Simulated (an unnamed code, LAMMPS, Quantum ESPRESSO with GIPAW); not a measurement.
# From local structure to NMR parameters in Si15F4O28

The model is an amorphous fluorine-doped silica of 47 atoms, Si15F4O28, relaxed by DFT.

```tsv
atom	surroundings	further	mean bond (Å)	bridge angle (°)
Si1	Q4	O4; next 4 Si	1.640	148
Si2	Q4	O4; next 4 Si	1.653	146
Si3	Q4	O4; next 4 Si	1.623	135
Si4	Q4	O4; next 4 Si	1.630	141
Si5	Q4	O4; next 4 Si	1.626	146
Si6	Q2	F2O2; next 2 Si	1.598	134
Si7	Q3	FO3; next 3 Si	1.612	143
Si8	Q4	O4; next 4 Si	1.643	163
Si9	Q4	O4; next 4 Si	1.634	142
Si10	Q4	O4; next 4 Si	1.619	143
Si11	Q4	O4; next 4 Si	1.632	144
Si12	Q4	O4; next 4 Si	1.648	147
Si13	Q4	O4; next 4 Si	1.619	140
Si14	Q3	FO3; next 3 Si	1.621	150
Si15	Q4	O4; next 4 Si	1.634	139
```

**Question.** What NMR parameters does DFT with PBE give for these sites (GIPAW shieldings, PAW field gradients)?

σ_iso holds no macroscopic shape term. These nuclei have spin ½ and no quadrupolar coupling.

```tsv
atom	σ_iso (ppm)	span (ppm)
Si1	436.8	19.3
Si2	435.5	21.8
Si3	422.9	38.1
Si4	430.5	22.4
Si5	435.4	25.5
Si6	421.0	17.5
Si7	430.9	15.4
Si8	453.1	18.1
Si9	430.7	15.7
Si10	429.3	64.3
Si11	434.7	26.9
Si12	436.7	21.0
Si13	427.0	66.0
Si14	434.2	21.6
Si15	428.2	27.3
```

The mean 29Si shift (read from the shieldings) (their first shells also differ in F and O) doesn't fall clearly at every step from Q2 to Q4 here (-11.6 and -0.9 ppm per bridge), as the usual order would have it. Over the 12 sites of class Q4, σ_iso rises with the mean bridging angle, by 1.1 ppm for each degree (correlation +0.98). The shares of structural units belong to this one small cell, cooled at 10 K/ps, and are not those of a real glass. The response used a single k-point, (¼, ¼, ¼). In tests on three oxide cells of about 25 atoms that left errors of 1 to 3.5 ppm on Si and Al, under 1 ppm on B, Li and H and 5 to 12 ppm on O (r.m.s., against a shifted 2×2×2 mesh); other nuclei were not tested. Spans missed by up to 10 ppm on Si and Al and by tens of ppm on O, so none are given for anions. The reference line of 29Si has a scatter of 1.4 ppm.

Simulated data, not a measurement (program: the unnamed code and Quantum ESPRESSO with GIPAW).

Wall times in the study that this comes from, which may hold more runs than are used here (PBE, Si15O28F4, 47 atoms), on shared hosts:

| program | run | k-mesh | cutoff | hardware | wall time |
| --- | --- | --- | --- | --- | --- |
| unnamed code | SCF and fields at the nuclei | 2×2×2 | 420 eV | 4 threads of Arm Neoverse V1 | 34 s |

Each time is that of one step. Some steps read the files of earlier runs, which need not all be listed here.

[Logs are printed without paths, hosts, clocks, repeated set-up lines and the standing remarks that a program may print on its own settings, such as how far it seeks lower states.]

[Hosts, paths, dates, database ids (printed as entryN), source tags and the programs' standing remarks are cut or masked in the printed files.]

[Where a shifted k mesh is named, it is that of the shielding runs; field gradients and relaxations by the unnamed code can have run on the unshifted mesh.]

[This study's Quantum ESPRESSO runs used a patched development version (8.0dev).]
